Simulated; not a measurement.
## The 1T-HfTe2 monolayer under a gate

How does the 1T-HfTe2 monolayer take up charge from its gate?

Program: an electronic-structure code. Level of theory: plane-wave DFT, PBE-D3(BJ), built-in PAW. Results are calculated unless marked as measured.

### 1. Starting point

The cell holds 3 atoms: 2 Te and 1 Hf. Its edges and angles: a = 3.970 Å, b = 3.970 Å, c = 38.593 Å, α = 90.0°, β = 90.0°, γ = 120.0°. Vacuum lies along c.

Structure file:

```cif
data_structure
_symmetry_space_group_name_H-M 'P 1'
_symmetry_Int_Tables_number 1
_cell_length_a 3.9700
_cell_length_b 3.9700
_cell_length_c 38.5931
_cell_angle_alpha 90.000
_cell_angle_beta 90.000
_cell_angle_gamma 120.000
_cell_volume 526.77
loop_
_atom_site_label
_atom_site_type_symbol
_atom_site_fract_x
_atom_site_fract_y
_atom_site_fract_z
_atom_site_occupancy
Te1 Te 0.66667 0.33333 0.45086 1
Hf2 Hf 0.00000 0.00000 0.50000 1
Te3 Te 0.33333 0.66667 0.54914 1
```

### 2. Relaxation

The starting cell is a guess, so the in-plane lattice and the atoms are relaxed first, with the slab cut off from its images along the normal.

input.yaml

```yaml
crystal:
  lattice:
    - [3.97, 0.0, 0.0]
    - [-1.985, 3.438120853, 0.0]
    - [0.0, 0.0, 38.5931473298]
  atoms:
    - { symbol: Te, position: [0.6666666667, 0.3333333333, 0.4508572429] }
    - { symbol: Hf, position: [0.0, 0.0, 0.5] }
    - { symbol: Te, position: [0.3333333333, 0.6666666667, 0.5491427571] }
  periodic: [true, true, false]
kpoints:
  mp_grid: { grid: [12, 12, 1] }
hamiltonian:
  xc: pbe
  dispersion: d3bj
scf:
  occupations: { method: fermi_dirac, width: 0.05 }
  convergence: { dr2_threshold: 1.0e-09 }
relax:
  f_tol: 0.004
  max_steps: 90
  cell: {}
output:
  write_potential: true
  write_density: true
  volumetric_format: npy
```

Command:

```bash
$ dft run input.yaml --threads 4 --pin off --max-ram 16384MiB --backend cpu --events-out ev --progress --plain --runs-dir out
```

Numbers of over 12 decimals in the logs are rounded to 6 here.

The program printed:

```text
Warning: relax.cell: scf.convergence.dr2_threshold = 1e-9 eV is looser than the 1.57686496665e-10 eV advised for a relaxation that steers and ends on the stress (1e-10 eV for each atom of the cell: 3, times the square of relax.cell.stress_2d_tol = 0.05 N/m over 13.8 Å (the atoms' height at the walk's start and 5 Å past either face), 3.625e-2 GPa, over a crystal's default 0.05). What an SCF threshold leaves in a stress goes as its square root, and in the free energy as the threshold itself, and one threshold admits the most on a small cell: [figures from the program's tests cut] Set scf.convergence.dr2_threshold to 1.57686496665e-10 eV or tighter. [rest of the remark cut]
Engine: dft, aarch64-unknown-linux-gnu
Pseudopotentials: kind: paw
Pseudopotential: Te, paw, valence charge 16, recommended cutoff 420 eV (normal), Te.paw
Pseudopotential: Hf, paw, valence charge 26, recommended cutoff 420 eV (normal), Hf.paw
Functional definition: PBE
  parameter kappa = 0.804
  parameter beta = 0.066725
  exchange = pbe_x(kappa = kappa, mu = beta*pi^2/3)
  correlation = pbe_c(beta = beta)
Crystal: 3 atoms, lattice volume = 526.771 Å³
Basis set: ecut = 420 eV, 10413 PW (Γ), exchange–correlation on 54×54×540 points (8 copies of the dense FFT grid, shifted against one another)
Bands: 35, of which v1, the nominal top of the filled ones, is band 29 counted from 1 (28 counted from 0)
Symmetry: 12 space group operations
Space group: P-3m1 (ITA 164), of the structure as read, at distance tolerance 8.1e-5 Å
k-points: 19 of 144
Non-local potential: Te, projectors of the file, l = 0: 2, l = 1: 2, l = 2: 2, l = 3: 2
Non-local potential: Hf, projectors of the file, l = 0: 3, l = 1: 2, l = 2: 2, l = 3: 3
PAW form: soft (Blöchl's): semilocal exchange-correlation on the pseudo side does not see the compensation charge
PAW one-centre angular grid: Te, 590 points (default); XC on 64 Gauss nodes
PAW one-centre angular grid: Hf, 590 points (default); XC on 64 Gauss nodes
Initial density: superposition of atomic densities (neutral atoms: chi_scale 0, normalization atom), corrected by the library's trained network
Initial wavefunctions: pseudopotential atomic-orbital guess
Functional: x = pbe(κ = 0.804, μ = 0.219515), c = pbe(β = 0.066725)
SCF iter   1: F=—  HF=-29684.474458 eV  |F-HF|=—  |Δ(HF+E_count)|=         —  Δρ=8.02e-4  dr2=1.40e-2  ethr=1.77e-3  ⟨swp⟩=14.2  Hψ=3948  notcnv=0  defer=4
preconditioner: auto → LDOS  [insulator: Δε(μ)=0.117 eV  Ē_g=11.196 eV  σ=0.050 eV  W_gap=0.50  n_scr=52 (ndim 8)  ℏωp=8.9 eV  f_vac=0.798  D(μ)=0.87/eV (n_scr^D=6)  ε∞_Penn≈1.6  β→1.0]
SCF iter   2: F=—  HF=-29684.480090 eV  |F-HF|=—  |Δ(HF+E_count)|=   5.63e-3  Δρ=1.13e-3  dr2=4.75e-2  ethr=2.42e-5  ⟨swp⟩=3.9  Hψ=1802  notcnv=0  defer=16
SCF iter   3: F=—  HF=-29684.472840 eV  |F-HF|=—  |Δ(HF+E_count)|=   7.25e-3  Δρ=1.58e-4  dr2=4.20e-4  ethr=2.42e-5  ⟨swp⟩=3.0  Hψ=1409  notcnv=0  defer=16
SCF iter   4: F=—  HF=-29684.472790 eV  |F-HF|=—  |Δ(HF+E_count)|=   5.03e-5  Δρ=4.62e-5  dr2=1.97e-5  ethr=7.24e-7  ⟨swp⟩=3.8  Hψ=1388  notcnv=0  defer=16
SCF iter   5: F=—  HF=-29684.472796 eV  |F-HF|=—  |Δ(HF+E_count)|=   6.58e-6  Δρ=1.91e-5  dr2=2.59e-6  ethr=3.39e-8  ⟨swp⟩=3.0  Hψ=1485  notcnv=0  defer=16
SCF iter   6: F=—  HF=-29684.472814 eV  |F-HF|=—  |Δ(HF+E_count)|=   1.84e-5  Δρ=5.15e-6  dr2=2.91e-7  ethr=4.46e-9  ⟨swp⟩=2.5  Hψ=1266  notcnv=0  defer=16
SCF iter   7: F=—  HF=-29684.472815 eV  |F-HF|=—  |Δ(HF+E_count)|=   1.18e-7  Δρ=1.81e-6  dr2=3.09e-8  ethr=5.01e-10  ⟨swp⟩=2.9  Hψ=1568  notcnv=0  defer=16
SCF iter   8: F=-29684.472815 eV  HF=-29684.472815 eV  |F-HF|=1.71e-8  |Δ(HF+E_count)|=   1.17e-7  Δρ=3.33e-7  dr2=2.97e-10  ethr=1.72e-12  ⟨swp⟩=11.7  Hψ=5809  notcnv=0
SCF 1 converged in 8 iterations: F = -29684.472815 eV  dr2 = 2.97e-10
  greatest PAW one-centre occupation: 0.998 electrons in one spin orbital (limit 2), on the Hf atom at site 1 (counted from 0), in its partial waves of l = 3
relax step   1: F+E_penalty+E_count = -29684.47281474 eV  Δ(F+E_penalty+E_count) = +0.000e0 eV  max|allowed force component| = 1.095e0 eV/Å  Δτ_max = 0.0000 Å  P = -2.978 N/m  Ω = 526.771 Å³  fix = [c, alpha, beta]  reactions: c +0.000 N/m  (8 SCF iters, accepted)
Crystal: 3 atoms, lattice volume = 521.403 Å³
Basis set: ecut = 420 eV, 10329 PW (Γ), exchange–correlation on 54×54×540 points (8 copies of the dense FFT grid, shifted against one another)
Initial density: handed on by an earlier stage of this run
Initial wavefunctions: those handed on with the density
iter 1 solved again at ethr=4.35e-4 eV; its pass at ethr=3.10e-3 eV (dr2=2.52e-1 eV) is discarded
SCF iter   1: F=—  HF=-29684.617192 eV  |F-HF|=—  |Δ(HF+E_count)|=         —  Δρ=4.03e-3  dr2=2.55e-1  ethr=4.35e-4  ⟨swp⟩=2.2  Hψ=4492  notcnv=0
preconditioner: auto → LDOS  [metal: Δε(μ)=0.049 eV  Ē_g=11.503 eV  σ=0.050 eV  W_gap=0.23  n_scr=52 (ndim 8)  ℏωp=8.9 eV  f_vac=0.809  D(μ)=1.05/eV (n_scr^D=6)  β→1.0]
SCF iter   2: F=—  HF=-29684.612248 eV  |F-HF|=—  |Δ(HF+E_count)|=   4.94e-3  Δρ=2.78e-3  dr2=2.22e-1  ethr=4.35e-4  ⟨swp⟩=5.1  Hψ=1320  notcnv=0  defer=2
SCF iter   3: F=—  HF=-29684.577304 eV  |F-HF|=—  |Δ(HF+E_count)|=   3.49e-2  Δρ=6.27e-4  dr2=6.91e-3  ethr=3.83e-4  ⟨swp⟩=4.3  Hψ=1288  notcnv=0  defer=4
SCF iter   4: F=—  HF=-29684.575685 eV  |F-HF|=—  |Δ(HF+E_count)|=   1.62e-3  Δρ=1.44e-4  dr2=7.64e-5  ethr=1.19e-5  ⟨swp⟩=3.5  Hψ=1491  notcnv=0  defer=6
SCF iter   5: F=—  HF=-29684.575779 eV  |F-HF|=—  |Δ(HF+E_count)|=   9.45e-5  Δρ=5.25e-5  dr2=1.32e-5  ethr=1.32e-7  ⟨swp⟩=3.1  Hψ=1498  notcnv=0  defer=6
SCF iter   6: F=—  HF=-29684.575780 eV  |F-HF|=—  |Δ(HF+E_count)|=   1.12e-6  Δρ=1.90e-5  dr2=9.63e-7  ethr=2.27e-8  ⟨swp⟩=3.0  Hψ=1488  notcnv=0  defer=6
SCF iter   7: F=—  HF=-29684.575801 eV  |F-HF|=—  |Δ(HF+E_count)|=   2.10e-5  Δρ=5.98e-6  dr2=8.78e-8  ethr=1.66e-9  ⟨swp⟩=3.0  Hψ=1299  notcnv=0  defer=6
SCF iter   8: F=—  HF=-29684.575802 eV  |F-HF|=—  |Δ(HF+E_count)|=   6.84e-7  Δρ=1.27e-6  dr2=6.17e-9  ethr=1.51e-10  ⟨swp⟩=2.8  Hψ=1278  notcnv=0  defer=6
SCF iter   9: F=-29684.575802 eV  HF=-29684.575802 eV  |F-HF|=4.53e-9  |Δ(HF+E_count)|=   5.03e-8  Δρ=1.79e-7  dr2=8.16e-11  ethr=1.72e-12  ⟨swp⟩=12.3  Hψ=5054  notcnv=0
SCF 2 converged in 9 iterations: F = -29684.575802 eV  dr2 = 8.16e-11
  greatest PAW one-centre occupation: 0.998 electrons in one spin orbital (limit 2), on the Hf atom at site 1 (counted from 0), in its partial waves of l = 0
relax step   2: F+E_penalty+E_count = -29684.57580203 eV  Δ(F+E_penalty+E_count) = -1.030e-1 eV  max|allowed force component| = 7.060e-1 eV/Å  Δτ_max = 0.1986 Å  P = +1.133 N/m  Ω = 521.403 Å³  energy of the carried Pulay correction = +1.595e-4 eV  fix = [c, alpha, beta]  reactions: c +0.000 N/m  (9 SCF iters, accepted)
Crystal: 3 atoms, lattice volume = 518.813 Å³
Basis set: ecut = 420 eV, 10257 PW (Γ), exchange–correlation on 54×54×540 points (8 copies of the dense FFT grid, shifted against one another)
iter 1 solved again at ethr=7.74e-5 eV; its pass at ethr=3.10e-3 eV (dr2=4.49e-2 eV) is discarded
SCF iter   1: F=—  HF=-29684.634552 eV  |F-HF|=—  |Δ(HF+E_count)|=         —  Δρ=1.59e-3  dr2=3.28e-2  ethr=7.74e-5  ⟨swp⟩=2.7  Hψ=3808  notcnv=0
preconditioner: auto → LDOS  [metal: Δε(μ)=0.032 eV  Ē_g=11.357 eV  σ=0.050 eV  W_gap=0.16  n_scr=52 (ndim 8)  ℏωp=8.9 eV  f_vac=0.802  D(μ)=1.09/eV (n_scr^D=6)  β→1.0]
SCF iter   2: F=—  HF=-29684.633762 eV  |F-HF|=—  |Δ(HF+E_count)|=   7.91e-4  Δρ=9.76e-4  dr2=2.98e-2  ethr=5.66e-5  ⟨swp⟩=4.0  Hψ=1117  notcnv=0
SCF iter   3: F=—  HF=-29684.629982 eV  |F-HF|=—  |Δ(HF+E_count)|=   3.78e-3  Δρ=2.95e-4  dr2=1.54e-3  ethr=5.14e-5  ⟨swp⟩=3.3  Hψ=1103  notcnv=0
SCF iter   4: F=—  HF=-29684.629706 eV  |F-HF|=—  |Δ(HF+E_count)|=   2.76e-4  Δρ=7.91e-5  dr2=3.53e-5  ethr=2.65e-6  ⟨swp⟩=3.6  Hψ=1466  notcnv=0
SCF iter   5: F=—  HF=-29684.629742 eV  |F-HF|=—  |Δ(HF+E_count)|=   3.56e-5  Δρ=2.55e-5  dr2=3.70e-6  ethr=6.08e-8  ⟨swp⟩=3.1  Hψ=1402  notcnv=0
SCF iter   6: F=—  HF=-29684.629761 eV  |F-HF|=—  |Δ(HF+E_count)|=   1.94e-5  Δρ=1.21e-5  dr2=4.46e-7  ethr=6.37e-9  ⟨swp⟩=3.1  Hψ=1482  notcnv=0
SCF iter   7: F=—  HF=-29684.629763 eV  |F-HF|=—  |Δ(HF+E_count)|=   1.73e-6  Δρ=3.13e-6  dr2=3.31e-8  ethr=7.69e-10  ⟨swp⟩=3.0  Hψ=1425  notcnv=0
SCF iter   8: F=—  HF=-29684.629763 eV  |F-HF|=—  |Δ(HF+E_count)|=   2.14e-7  Δρ=7.25e-7  dr2=2.13e-9  ethr=5.70e-11  ⟨swp⟩=3.6  Hψ=1503  notcnv=0
SCF iter   9: F=-29684.629763 eV  HF=-29684.629763 eV  |F-HF|=1.68e-9  |Δ(HF+E_count)|=   2.36e-8  Δρ=1.10e-7  dr2=3.76e-11  ethr=1.72e-12  ⟨swp⟩=11.7  Hψ=4848  notcnv=0
SCF 3 converged in 9 iterations: F = -29684.629763 eV  dr2 = 3.76e-11
relax step   3: F+E_penalty+E_count = -29684.62976298 eV  Δ(F+E_penalty+E_count) = -5.396e-2 eV  max|allowed force component| = 4.913e-2 eV/Å  Δτ_max = 0.0854 Å  P = -0.519 N/m  Ω = 518.813 Å³  energy of the carried Pulay correction = +2.370e-4 eV  fix = [c, alpha, beta]  reactions: c -0.000 N/m  (9 SCF iters, accepted)
[...]
relax step   4: F+E_penalty+E_count = -29684.63224897 eV  Δ(F+E_penalty+E_count) = -2.486e-3 eV  max|allowed force component| = 9.978e-3 eV/Å  Δτ_max = 0.0031 Å  P = -0.255 N/m  Ω = 514.753 Å³  energy of the carried Pulay correction = +3.593e-4 eV  fix = [c, alpha, beta]  reactions: c -0.000 N/m  (7 SCF iters, accepted)
[...]
relax step   5: F+E_penalty+E_count = -29684.63335183 eV  Δ(F+E_penalty+E_count) = -1.103e-3 eV  max|allowed force component| = 2.014e-3 eV/Å  Δτ_max = 0.0080 Å  P = +0.018 N/m  Ω = 509.592 Å³  energy of the carried Pulay correction = +5.162e-4 eV  fix = [c, alpha, beta]  reactions: c +0.000 N/m  (8 SCF iters, accepted)
Initial wavefunctions: pseudopotential atomic-orbital guess (no wavefunctions were taken with the density)
iter 1 solved again at ethr=1.80e-7 eV; its pass at ethr=3.10e-3 eV (dr2=1.05e-4 eV) is discarded
SCF iter   1: F=—  HF=-29684.632760 eV  |F-HF|=—  |Δ(HF+E_count)|=         —  Δρ=1.39e-5  dr2=1.38e-7  ethr=1.80e-7  ⟨swp⟩=6.8  Hψ=6761  notcnv=0
preconditioner: auto → LDOS  [metal: Δε(μ)=0.101 eV  Ē_g=11.386 eV  σ=0.050 eV  W_gap=0.45  n_scr=52 (ndim 8)  ℏωp=9.0 eV  f_vac=0.802  D(μ)=0.94/eV (n_scr^D=6)  β→1.0]
SCF iter   2: F=—  HF=-29684.632803 eV  |F-HF|=—  |Δ(HF+E_count)|=   4.27e-5  Δρ=1.21e-5  dr2=6.33e-7  ethr=2.38e-10  ⟨swp⟩=4.9  Hψ=2197  notcnv=0
SCF iter   3: F=—  HF=-29684.632801 eV  |F-HF|=—  |Δ(HF+E_count)|=   1.16e-6  Δρ=3.90e-6  dr2=1.38e-7  ethr=2.38e-10  ⟨swp⟩=3.4  Hψ=1545  notcnv=0
SCF iter   4: F=—  HF=-29684.632801 eV  |F-HF|=—  |Δ(HF+E_count)|=   5.85e-9  Δρ=6.83e-7  dr2=7.98e-9  ethr=2.37e-10  ⟨swp⟩=2.9  Hψ=1450  notcnv=0
SCF iter   5: F=-29684.632801 eV  HF=-29684.632801 eV  |F-HF|=1.68e-9  |Δ(HF+E_count)|=  9.93e-10  Δρ=1.69e-7  dr2=1.56e-10  ethr=1.72e-12  ⟨swp⟩=13.9  Hψ=6212  notcnv=0
SCF 6 converged in 5 iterations: F = -29684.632801 eV  dr2 = 1.56e-10
relax step   6: F+E_penalty+E_count = -29684.63280142 eV  Δ(F+E_penalty+E_count) = +5.504e-4 eV  max|allowed force component| = 2.142e-3 eV/Å  Δτ_max = 0.0000 Å  P = +0.019 N/m  Ω = 509.592 Å³  fix = [c, alpha, beta]  reactions: c +0.000 N/m  stress off target by 1.86e-2 N/m on what of the cell is left free  SCF on the basis re-selected at this cell (its energy is not comparable with the rows above)  (5 SCF iters)
basis re-selected at this cell: Δ(F+E_penalty+E_count) = +5.504e-4 eV, ΔP = +0.001 N/m vs the last step (what re-selecting the basis moved, of the pressure what is left beyond the Pulay correction that the steps carried, after the strain that the cell walked since its last selection, with what the two solves' SCF thresholds leave and, on support functions, any second-order correction that the steps lacked; it is no m [...]
SCF converged after 5 iterations
Free energy (F): -29684.632801 eV
Harris-Foulkes:  -29684.632801 eV  (|F-HF|=1.68e-9)
Internal energy: -29684.625467 eV  (E = F + TS)
E sigma→0 (E₀):  -29684.629134 eV
Entropy (-TS):   -0.007335 eV (-2.445 meV/atom)
Fermi energy:    -4.687090 eV
--- Per-component energies (eV) ---
  E_band       = -1567.534811
  E_kinetic    = 782.040311
  E_local      = -193201.636950  (includes V_loc(G=0)·N_el)
  E_nonlocal   = -1864.450175
  E_hartree    = 96262.521923
  E_xc         = -547.815660
  E_vxc        = -473.424178  (∫ρ·V_xc dr)
  E_paw        = -16251.669477  (= ΣΔE_a)
  E_vpaw       = 664.895262  (= ΣTr[D̂ρ^β])
  E_aug_tail   = -0.000393  (compensation charges beyond the density's cutoff)
  E_ewald      = 85137.297169
  E_disp       = -0.912215  (pairwise vdW)
  E_smearing   = -0.007335  (= −TS)
  E_closure    = 0.000000  (closes the sum)
  Σ components = -29684.632801   (vs F -29684.632801, Δ=0.00e0)
--- Forces (eV/Å), atoms counted from 1 ---
  atom   1  Te    -0.00000000    -0.00000000    -0.00214248
  atom   2  Hf     0.00000000    -0.00000000     0.00000000
  atom   3  Te    -0.00000000     0.00000000     0.00214248
  max |Σ_I F_I| component: 2.31e-18 eV/Å
--- 2D stress c σ (N/m, compression-positive) ---
        0.018639      -0.000000       0.000000
        0.000000       0.018639       0.000000
        0.000000       0.000000       0.000000
  P = ½ c Tr σ = 0.0186 N/m
--- Band table (eV; the first three rows and the last of 19) ---
  k-point 0: bands = [... 25 lower, -6.6263, -6.2433, -4.2094, -4.2094, -3.7560, -3.6969, -3.6969, -0.8720, ... 2 higher]
  k-point 1: bands = [... 25 lower, -6.6051, -5.9675, -5.0449, -4.6145, -3.7921, -3.2958, -3.2925, -1.0000, ... 2 higher]
  k-point 2: bands = [... 25 lower, -6.5669, -6.2696, -5.7713, -5.1108, -3.9964, -2.9388, -2.8269, -1.4445, ... 2 higher]
  k-point 18: bands = [... 25 lower, -8.3862, -7.2860, -6.9306, -6.9306, -3.0008, -2.6067, -2.6067, -0.7840, ... 2 higher]
  the weakly bound empty levels are not read free of the cell's end (no_gap_told)
--- Relaxed structure (5 steps of the walk, 5 accepted, 1 SCFs on fresh bases) ---
  F+E_penalty+E_count = -29684.63280142 eV   max|allowed force component| = 2.142e-3 eV/Å   (the final SCF, on the basis selected at the relaxed cell)
  cell:  # Å, volume = 509.5924 Å³
    - [3.904731, 0.0, 0]
    - [-1.952365, 3.381596, 0]
    - [0, 0, 38.5931473298]
  atoms:
    - { symbol: Te, position: [0.666667, 0.333333, 0.453503] }
    - { symbol: Hf, position: [0, 0, 0.500000] }
    - { symbol: Te, position: [0.333333, 0.666667, 0.546497] }
```

It took 34 s on 4 threads of Arm Neoverse V1, shared host; peak memory 1 GiB.

Relaxation path:

```tsv
step	energy less that of the first step (eV)	largest force component (eV/Å)	volume (Å³)
1	0.0000	1.0946	526.77
2	-0.1030	0.7060	521.40
3	-0.1569	0.0491	518.81
4	-0.1594	0.0100	514.75
5	-0.1605	0.0020	509.59
6*	-0.1600	0.0021	509.59
```

Relaxation steps marked * repeat the geometry before them on a plane-wave basis chosen anew for their cell, so energy and pressure can jump there.

The run keeps the 12 symmetry operations that it works with, so distortions that break them were not tested.

```tsv
cell as run	before	after	change
a (Å)	3.970	3.905	-1.6 %
b (Å)	3.970	3.905	-1.6 %
```

The atoms that moved most (Å, along periodic axes as changes of fractional coordinates times the final cell, across vacuum about the mean position):

```tsv
atom	dx	dy	dz	length
Te1	0.000	0.000	0.102	0.102
Te3	0.000	0.000	-0.102	0.102
```

The relaxed structure:

```xyz
3
Lattice="3.9047 0.0000 0.0000 -1.9524 3.3816 0.0000 0.0000 0.0000 38.5931" Properties=species:S:1:pos:R:3
Te    1.9524    1.1272   17.5021
Hf    0.0000    0.0000   19.2966
Te    0.0000    2.2544   21.0910
```

Numbers from this step:

```
energy at zero smearing : -29684.6291 eV
```

The lattice constant a goes from 3.970 to 3.905 Å.

[end of part 1 of 3]

[Logs are printed without paths, hosts, clocks, repeated set-up lines and the standing remarks that a program may print on its own settings, such as how far it seeks lower states.]

[Hosts, paths, dates, database ids (printed as entryN), source tags and the programs' standing remarks are cut or masked in the printed files.]

[Maps of the electrostatic potential energy from the program leave out the sawtooth potential of an applied field or a dipole correction, so their vacuum need not be flat; planar profiles and work functions include it.]
